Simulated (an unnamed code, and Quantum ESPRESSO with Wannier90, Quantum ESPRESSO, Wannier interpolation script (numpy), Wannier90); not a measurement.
# 2H PtSeTe monolayer in the unnamed code and in Quantum ESPRESSO with Wannier90

Aim: run one cell of 2H PtSeTe monolayer through two programs and see how far the Hall conductivities agree.

Calculated with the unnamed code, and Quantum ESPRESSO with Wannier90; PBE, plane waves, spinors with spin–orbit coupling; Wannier interpolation.

Report form: the programs' logs are mostly left out.

## (1) The structure

The cell holds 3 atoms: 1 Pt, 1 Se and 1 Te. Cell: a = 3.376 Å, b = 3.376 Å, c = 16.430 Å, α = 90.0°, β = 90.0°, γ = 120.0°. own sheet built from covalent radii, 13 A of vacuum; start for a relaxation. Vacuum lies along c.

 

## (2) Coarse relaxation

The built sheet is only a guess, so atoms and in-plane cell are relaxed first, cheaply: no spin–orbit coupling and a coarse mesh. The height of the cell is held.

input.yaml

```yaml
crystal:
  lattice:
    - [3.3761, 0.0, 0.0]
    - [-1.68805, 2.923788, 0.0]
    - [0.0, 0.0, 16.43]
  atoms:
    - { symbol: Pt, position: [0.0, 0.0, 0.50542513] }
    - { symbol: Se, position: [0.33333333, 0.66666667, 0.60155846] }
    - { symbol: Te, position: [0.33333333, 0.66666667, 0.39301641] }
kpoints:
  mp_grid: { grid: [6, 6, 1] }
scf:
  occupations: { method: fermi_dirac, width: 0.05 }
  max_iter: 100
hamiltonian:
  xc: pbe
relax:
  adjacent_minimum: "off"
  f_tol: 0.05
  max_steps: 40
  cell: { fix: [c, alpha, beta] }
```

Launch:

```sh
> dft run input.yaml --threads 4 --pin off --max-ram 10240MiB --backend cpu --events-out ev --progress --plain --runs-dir out
```

Run time: 16 s. Hardware: 4 threads of Arm Neoverse N1, shared host; peak memory 0.54 GiB; 56 s of CPU time.

Relaxation path:

```csv
step,energy less that of the first step (eV),largest force component (eV/Å),pressure (GPa),volume (Å³)
1,0.0000,0.7190,4.43,162.18
2,-0.2716,0.7880,-0.50,178.78
3,-0.4222,0.3440,-0.01,191.15
4,-0.4506,0.3106,0.22,198.70
5,-0.4569,0.1952,0.10,200.28
6,-0.4610,0.0091,-0.06,200.44
7,-0.4612,0.0014,-0.02,199.95
8*,-0.4702,0.0030,0.08,199.95
9,-0.4708,0.0156,0.04,201.52
10*,-0.4709,0.0156,0.04,201.52
```

Relaxation steps marked * repeat the geometry before them on a plane-wave basis chosen anew for their cell, so energy and pressure can jump there.

Forces are held to the 6 operations that the run works with; a distortion that breaks them can't arise in this run.

```csv
cell as run,before,after,change
a (Å),3.376,3.763,+11.5 %
b (Å),3.376,3.763,+11.5 %
```

The atoms that moved most (Å, along periodic axes as changes of fractional coordinates times the final cell, across vacuum about the mean position):

```csv
atom,dx,dy,dz,length
Te3,0.000,0.000,0.222,0.222
Se2,0.000,0.000,-0.172,0.172
Pt1,0.000,0.000,-0.049,0.049
```

The relaxed structure:

```xyz
3
Lattice="3.7633 0.0000 0.0000 -1.8817 3.2591 0.0000 0.0000 0.0000 16.4300" Properties=species:S:1:pos:R:3
Pt    0.0000    0.0000    8.2549
Se    0.0000    2.1728    9.7111
Te    0.0000    2.1728    6.6790
```

## (3) Relaxation

A finer mesh and a tighter force limit finish the relaxation; a new start also renews the basis for the changed cell.

input.yaml

```yaml
crystal:
  lattice:
    - [3.7633259166, 0.0, 0.0]
    - [-1.8816629583, 3.2591358465, 0.0]
    - [0.0, 0.0, 16.43]
  atoms:
    - { symbol: Pt, position: [0.0, 0.0, 0.502428145] }
    - { symbol: Se, position: [0.3333333333, 0.6666666667, 0.5910608545] }
    - { symbol: Te, position: [0.3333333333, 0.6666666667, 0.4065110006] }
kpoints:
  mp_grid: { grid: [7, 7, 1] }
scf:
  occupations: { method: fermi_dirac, width: 0.05 }
  max_iter: 100
hamiltonian:
  xc: pbe
relax:
  adjacent_minimum: "off"
  f_tol: 0.01
  max_steps: 60
  cell: { fix: [c, alpha, beta] }
```

Run time: 11 s. Hardware: 4 threads; peak memory 0.55 GiB.

The steps of the relaxation:

```csv
step,energy less that of the first step (eV),largest force component (eV/Å),pressure (GPa),volume (Å³)
1,0.0000,0.1352,0.00,201.52
2,-0.0025,0.1508,0.34,203.97
3,-0.0045,0.0540,-0.05,205.89
4,-0.0048,0.0129,0.01,205.57
5,-0.0048,0.0022,0.00,205.63
6*,-0.0051,0.0021,0.00,205.63
```

Relaxation steps marked * repeat the geometry before them on a plane-wave basis chosen anew for their cell, so energy and pressure can jump there.

Forces are held to the 6 operations that the run works with; a distortion that breaks them can't arise in this run.

```csv
cell as run,before,after,change
a (Å),3.763,3.801,+1.0 %
b (Å),3.763,3.801,+1.0 %
```

The atoms that moved most (Å, along periodic axes as changes of fractional coordinates times the final cell, across vacuum about the mean position):

```csv
atom,dx,dy,dz,length
Te3,0.000,0.000,0.039,0.039
Se2,0.000,0.000,-0.021,0.021
Pt1,0.000,0.000,-0.017,0.017
```

The relaxed structure:

```xyz
3
Lattice="3.8015 0.0000 0.0000 -1.9007 3.2922 0.0000 0.0000 0.0000 16.4300" Properties=species:S:1:pos:R:3
Pt    0.0000    0.0000    8.2375
Se    0.0000    2.1948    9.6899
Te    0.0000    2.1948    6.7175
```

The relaxations use PAW potentials, the runs below norm-conserving ones.

## (4) SCF on spinors, the unnamed code

A spin Hall current needs spin–orbit coupling here, so the states are spinors from the start. The run fixes the density and the energy scale for the windows of the Wannier step. A path through the zone is solved too, as a test for the model.

input.yaml

```yaml
crystal:
  lattice:
    - [3.8014970618, 0.0, 0.0]
    - [-1.9007485309, 3.2921930279, 0.0]
    - [0.0, 0.0, 16.43]
  atoms:
    - { symbol: Pt, position: [0.0, 0.0, 0.5013714196] }
    - { symbol: Se, position: [0.3333333333, 0.6666666667, 0.5897710039] }
    - { symbol: Te, position: [0.3333333333, 0.6666666667, 0.4088575766] }
kpoints:
  mp_grid: { grid: [6, 6, 1] }
  band_path:
    path:
      - [0.0, 0.0, 0.0]
      - [0.5, 0.0, 0.0]
      - [0.3333333333, 0.3333333333, 0.0]
      - [0.0, 0.0, 0.0]
    npoints: 15
scf:
  occupations: { method: fermi_dirac, width: 0.05 }
  n_extra_bands: 8
  max_iter: 120
hamiltonian:
  xc: pbe
  pseudopotentials: { kind: nc_fr }
magnetization:
  noncollinear: true
  spin_orbit: true
basis:
  ecutwfc: 940.0
output:
  write_bands: true
  eigenvalues: true
checkpoint:
  write: ck
```

Wall time 2.3 min (4 threads); peak memory 2.9 GiB.

Numbers from this step:

```yaml
fermi_energy: 1.622 eV
```

The run, held to time reversal, converged; its Fermi energy lies at 1.62 eV on this program's zero.

The cutoff lies under the one recommended for these potentials, to save time; total energies need not be converged at it.

## (5) Topological invariants

The run restarts from the converged density, follows the filled states over planes of the zone, and reads parities where the symmetry of the state allows it.

input.yaml, the sections that differ from step 4:

```yaml
kpoints:
  mp_grid: { grid: [6, 6, 1] }
checkpoint:
  read: ck
output:
  topological_invariants: true
# crystal, scf, hamiltonian, magnetization, basis: as in step 4
```

It took 2.6 min on 4 threads; peak memory 4.7 GiB; 9.5 min of CPU time.

Planes of the zone:

```csv
normal,place,result
b3,centre,bands touch or are unresolved
```

The lowest 50 bands and the next ones touch, or come too close for this mesh to tell, so no index of the whole zone is read.

## (6) Wannier functions

The dense sums are done on a tight-binding model made from this coarse mesh. The frozen window covers the Fermi energy, where the model has to be best; the outer window reaches high to give the trial orbitals states to project on.

Trial orbitals: Pt 6s, Pt 5d, Se 4s, Se 4p, Te 5s and Te 5p (28 spinor functions). The windows are counted from the Fermi energy of the run before: outer to 10.0 eV above it, frozen to 2.0 eV.

input.yaml, the sections that differ from step 5:

```yaml
checkpoint:
  read: ck
  post_process_only: true
output:
  wannier:
    kmesh: [4, 4, 1]
    projections:
      - { species: Pt, l: s, shell: 6 }
      - { species: Pt, l: d, shell: 5 }
      - { species: Se, l: s, shell: 4 }
      - { species: Se, l: p, shell: 4 }
      - { species: Te, l: s, shell: 5 }
      - { species: Te, l: p, shell: 5 }
    seedname: w
    disentanglement:
      window: [-12.95, 11.62]
      frozen_window: [-12.95, 3.66]
      conv_tol: 1.0e-07
      mix: 1.0
    minimise: true
    conv_tol: 1.0e-05
    max_iter: 1500
    write_tb: true
# crystal, kpoints, scf, hamiltonian, magnetization, basis: as in step 5
```

It took 3.3 min on 4 threads; peak memory 2.8 GiB.

Read from the output:

```
gauge-invariant spread      : 35.10 Å²
total spread                : 41.31 Å²
line searches of the spread : 40
subspace iterations         : 87
```

The run warns that some states missed the solver's threshold; the test on the path below shows whether that reached the model.

## (7) Berry-phase sums

Now the model is summed over the zone. Several meshes show the convergence; the finer ones use the symmetry of the state to skip equivalent points.

A script picks the subspace from the projections, lowers the spread by a short descent, and takes spin and orbital operators from the orthonormalised projections. Pairs of states closer than 0.02 eV are damped in the spin and orbital sums (the key broadening serves the optics alone). Meshes are rounded to multiples of the Wannier mesh, and the results are averaged over the point group, which imposes its zeros and equalities. The tops of the windows are set anew from the energies on the Wannier mesh. The cell holds 16.4 Å along the normal, vacuum included. Logs give S/cm of that cell; tables and results give the sheet's conductance, and components with a current or field along the normal have no meaning.

berry.in

```
seed = w
model = projections
fermi_energy = 1.62180
temperature = 100
threads = 4
electrons = 22
meshes = 48 48 1  108 108 1  160 160 1
reduce_mesh = true
outer_window = -12.95 11.56
frozen_window = -12.95 3.91
subspace_iterations = 15
spread_steps = 150
start = atomic
broadening = 0.1
plane = -0.5 -0.5 -0.0  1 0 0  0 1 0
plane_points = 61
node_window = 0.2
node_mesh = 14
bands_file = bands.tsv
path = 0 0 0  0.5 -0 0  0.33333333 0.33333333 0  0 0 0
check_window = 1.5
```

Launch:

```sh
> python berry.py berry.in
```

Wall time 13 s (4 threads); peak memory 0.13 GiB.

Counting electrons on the dense mesh moves the Fermi energy by +60 meV from the typed one; the mesh and smearing of the self-consistent run and the miss of the model all enter. All sums of the script use the moved value.

The model follows the run's bands within 1.5 eV of the Fermi energy to 29 meV r.m.s. and 115 meV at worst, inside the 50 and 400 meV that were set as limits.

On the meshes from coarse to fine the spin Hall component z:xy at 100 K reads 0.310, 0.184 and 0.221 (hbar/e) e²/h. The last step changes it by about 17 %, so the sum is not converged.

T = 100 K, mesh [160, 160, 1]. Spin Hall conductivity, z:xy against shift of the Fermi energy, zero at the neutral filling:

shift of the Fermi energy (eV), spin Hall conductivity, z:xy ((hbar/e) e²/h) and a bar from the least value:
```
    -1.50       0.38 #####
    -1.40       0.33 ####
    -1.30       0.21 ###
    -1.20       0.21 ###
    -1.10       0.20 ###
    -1.00       0.18 ##
    -0.90       0.22 ###
    -0.80       0.33 ####
    -0.65       0.14 ##
    -0.55       0.11 ##
    -0.45       0.16 ##
    -0.35       0.27 ###
    -0.25       0.48 ######
    -0.15       0.86 ##########
    -0.05       0.48 ######
     0.00       0.22 ###
     0.05       0.41 #####
     0.15       0.84 ##########
     0.25       0.87 ##########
     0.35       0.66 ########
     0.45       0.87 ##########
     0.55       1.01 ###########
     0.65       1.11 ############
     0.80       1.48 #################
     0.90       2.06 #######################
     1.00       2.73 ##############################
     1.10       2.08 #######################
     1.20       0.40 #####
     1.30      -0.03 
     1.40      -0.04 
     1.50      -0.04
```

## (8) The state with spin–orbit coupling, Quantum ESPRESSO

The second program starts from the same cell.

scf.in

```
&control
  calculation = 'scf', prefix = 'w', outdir = './tmp', pseudo_dir = './pseudo'
/
&system
  ibrav = 0, nat = 3, ntyp = 3
  ecutwfc = 73
  occupations = 'smearing', smearing = 'fd', degauss = 0.003675
  nbnd = 59
  noncolin = .true., lspinorb = .true.
/
&electrons
  conv_thr = 1e-09, mixing_beta = 0.4, mixing_mode = 'plain', electron_maxstep = 100
/
CELL_PARAMETERS angstrom
 3.80149706 -0.00000000 0.00000000
 -1.90074853 3.29219303 0.00000000
 0.00000000 0.00000000 16.43000000
ATOMIC_SPECIES
 Pt 1.0 Pt.upf
 Se 1.0 Se.upf
 Te 1.0 Te.upf
ATOMIC_POSITIONS crystal
 Pt -0.00000000 -0.00000000 0.50137142
 Se 0.33333333 0.66666667 0.58977100
 Te 0.33333333 0.66666667 0.40885758
K_POINTS automatic
 6 6 1 0 0 0
```

Launch:

```sh
> OMP_NUM_THREADS=1 mpirun -n 4 pw.x -nk 4 -in scf.in > scf.out
```

This step gave:

```yaml
fermi_energy: 1.619 eV
```

The run, held to time reversal, converged; its Fermi energy lies at 1.62 eV on this program's zero.

## (9) Non-self-consistent run

This interface needs every point of a uniform mesh, without symmetry, and many empty states for the outer window.

nscf.in

```
&control
  calculation = 'nscf', prefix = 'w', outdir = './tmp', pseudo_dir = './pseudo', verbosity = 'low'
/
&system
  ibrav = 0, nat = 3, ntyp = 3
  ecutwfc = 73
  occupations = 'smearing', smearing = 'fd', degauss = 0.003675
  nbnd = 122
  noncolin = .true., lspinorb = .true.
  nosym = .true., noinv = .true.
/
&electrons
  conv_thr = 1e-09, mixing_beta = 0.4, mixing_mode = 'plain', electron_maxstep = 100, diago_full_acc = .true.
/
CELL_PARAMETERS angstrom
 3.80149706 -0.00000000 0.00000000
 -1.90074853 3.29219303 0.00000000
 0.00000000 0.00000000 16.43000000
ATOMIC_SPECIES
 Pt 1.0 Pt.upf
 Se 1.0 Se.upf
 Te 1.0 Te.upf
ATOMIC_POSITIONS crystal
 Pt -0.00000000 -0.00000000 0.50137142
 Se 0.33333333 0.66666667 0.58977100
 Te 0.33333333 0.66666667 0.40885758
K_POINTS crystal
16
 0.0000000000 0.0000000000 0.0000000000 0.06250000
 0.0000000000 0.2500000000 0.0000000000 0.06250000
 0.0000000000 0.5000000000 0.0000000000 0.06250000
 ... (the rest of the uniform mesh)
```

Launch:

```sh
> OMP_NUM_THREADS=1 mpirun -n 4 pw.x -nk 4 -in nscf.in > nscf.out
```

## (10) Overlaps, projections and spin matrices

Overlaps between neighbouring points give spreads and the position operator; the spin matrices serve the spin current.

pw2wan.in

```
&inputpp
  outdir = './tmp', prefix = 'w', seedname = 'w'
  write_mmn = .true., write_amn = .true., write_spn = .true., spn_formatted = .true.
/
```

Launch:

```sh
> OMP_NUM_THREADS=1 mpirun -n 4 pw2wannier90.x -in pw2wan.in > pw2wannier90.out
```

## (11) Wannier90

The subspace is chosen for smoothness across the zone with the frozen states kept; with no localisation steps the functions are the projections of the trial orbitals on that subspace.

w.win

```
num_wann = 28
num_bands = 94
exclude_bands = 1-28
dis_win_max = 19.18
dis_froz_max = 3.91
dis_num_iter = 100
dis_conv_tol = 1e-7
dis_mix_ratio = 0.8
num_iter = 0
conv_tol = 1e-6
conv_window = 4
num_print_cycles = 50
guiding_centres = true
spinors = true
spn_formatted = true
write_u_matrices = true
begin projections
f=-0.000000,-0.000000,0.501371:s;d
f=0.333333,0.666667,0.589771:s;p
f=0.333333,0.666667,0.408858:s;p
end projections
begin unit_cell_cart
ang
 3.80149706 -0.00000000 0.00000000
 -1.90074853 3.29219303 0.00000000
 0.00000000 0.00000000 16.43000000
end unit_cell_cart
begin atoms_frac
Pt -0.00000000 -0.00000000 0.50137142
Se 0.33333333 0.66666667 0.58977100
Te 0.33333333 0.66666667 0.40885758
end atoms_frac
mp_grid = 4 4 1
begin kpoints
 0.0000000000 0.0000000000 0.0000000000
 0.0000000000 0.2500000000 0.0000000000
 0.0000000000 0.5000000000 0.0000000000
 ... (the rest of the uniform mesh)
end kpoints
```

Launch:

```sh
> OMP_NUM_THREADS=1 mpirun -n 4 wannier90.x w > wannier90.out
```

Wannier90's subspace iteration was stopped at its cap, which is common practice; the check of the interpolation is the first test of the model.

Read from the output:

```yaml
gauge_invariant_spread: 33.17 Å²
diagonal_spread: 0.05633 Å²
off_diagonal_spread: 12.62 Å²
total_spread: 45.84 Å²
```

Interpolated by postw90 (geninterp) along a path through the zone, the model misses the run's bands near the Fermi energy by 25 meV r.m.s. (103 meV at most).

## (12) Interpolation on dense meshes

The same sums are made on Wannier90's model.

A script takes Wannier90's subspace and gauge as they are, with no iterations of its own, and reads the exact spin matrices. Pairs of states closer than 0.02 eV are damped in the spin and orbital sums (the key broadening serves the optics alone). Meshes are rounded to multiples of the Wannier mesh, and the results are averaged over the point group, which imposes its zeros and equalities. The cell holds 16.4 Å along the normal, vacuum included. Logs give S/cm of that cell; tables and results give the sheet's conductance, and components with a current or field along the normal have no meaning.

berry.in

```
seed = w
model = wannier90
reduce_mesh = true
fermi_energy = 1.61940
temperature = 100
threads = 4
electrons = 22
meshes = 48 48 1  108 108 1  160 160 1
outer_window = -13.01 19.18
frozen_window = -13.01 3.91
broadening = 0.2
plane = -0.5 -0.5 -0.0  1 0 0  0 1 0
plane_points = 61
node_window = 0.2
node_mesh = 14
```

Launch:

```sh
> python berry.py berry.in
```

Run time: 9.2 s. Hardware: 4 threads; peak memory 0.14 GiB.

Counting electrons on the dense mesh moves the Fermi energy by +49 meV from the typed one; the mesh and smearing of the self-consistent run and the miss of the model all enter. All sums of the script use the moved value.

The model follows the run's bands within 1.5 eV of the Fermi energy to 25 meV r.m.s. and 103 meV at worst, inside the 50 and 400 meV that were set as limits.

On the meshes from coarse to fine the spin Hall component z:xy at 100 K reads 0.391, 0.296 and 0.300 (hbar/e) e²/h. The last step changes it by about 2 %.

## (13) Side by side

Potentials: norm-conserving in the unnamed code, norm-conserving in Quantum ESPRESSO (PseudoDojo in both, but not the same files for Te). Cutoffs 940 and 993.2 eV, self-consistent meshes 6×6×1 and 6×6×1, smearing 0.05 and 0.05 eV.

```csv
quantity,unnamed code,Quantum ESPRESSO
spin Hall conductivity ((hbar/e) e²/h),0.221,0.3
"miss along the path near the Fermi energy, r.m.s. (eV)",0.02901,0.0248
```

The runs together. Table of spin Hall conductivity by shift of the Fermi energy, zero at the neutral filling; values in (hbar/e) e²/h:

```csv
shift of the Fermi energy (eV),unnamed code,Quantum ESPRESSO
-1.50,0.384,0.423
-1.40,0.333,0.372
-1.30,0.21,0.246
-1.20,0.208,0.204
-1.10,0.197,0.142
-1.00,0.181,0.105
-0.90,0.216,0.078
-0.80,0.332,0.1
-0.65,0.137,0.079
-0.55,0.106,0.053
-0.45,0.161,0.17
-0.35,0.274,0.371
-0.25,0.478,0.604
-0.15,0.861,0.786
-0.05,0.48,0.598
0.00,0.221,0.3
0.05,0.406,0.383
0.15,0.837,0.819
0.25,0.87,0.726
0.35,0.662,0.528
0.45,0.87,0.618
0.55,1.01,0.685
0.65,1.11,0.865
0.80,1.48,1.37
0.90,2.06,1.96
1.00,2.73,2.62
1.10,2.08,2.55
1.20,0.398,0.579
1.30,-0.028,0.03
1.40,-0.041,-0.035
1.50,-0.041,-0.035
```

## (14) What came out

| Property | Result |
| --- | --- |
| spin Hall conductivity, the unnamed code | 0.221 (hbar/e) e²/h |
| spin Hall conductivity, Quantum ESPRESSO | 0.3 (hbar/e) e²/h |

In words: The spin Hall conductivities, 0.221 and 0.3, differ by 26 % of the larger, more than the last mesh step of either sum. The cause can lie in the models or in the self-consistent states themselves; these runs don't tell which. In doubt for the unnamed code: the spin Hall value (not converged in the mesh). In doubt for Quantum ESPRESSO: the spin Hall value (on the coarsest mesh the averaging over the point group removed a part that isn't small against it). Over the scan the two curves (z:xy) lie furthest apart at a shift of 1.10 eV (2.08 against 2.55), which is 17 % of the larger curve's peak. Both models are summed by one script on like meshes, so this tests the states and the Wannier functions, not the sum. The spin operators differ too: projected for the unnamed code, exact for Quantum ESPRESSO. Only the intrinsic part is computed; wherever there are carriers, scattering adds side-jump and skew parts of either sign.

[Logs and program files are shortened in this print: banners, set-up blocks, solver, clock and traceback lines can be left out without a mark of their own.]

[Logs are printed without paths, hosts, clocks, repeated set-up lines and the standing remarks that a program may print on its own settings, such as how far it seeks lower states.]

[Hosts, paths, dates, database ids (printed as entryN), source tags and the programs' standing remarks are cut or masked in the printed files.]

[Where a cell is said to come from a database of computed structures, the database is the Materials Project.]

[Lattice constants of own cells that a recipe calls measured were typed without a cited source.]

[This study's Quantum ESPRESSO runs used version 7.5.]
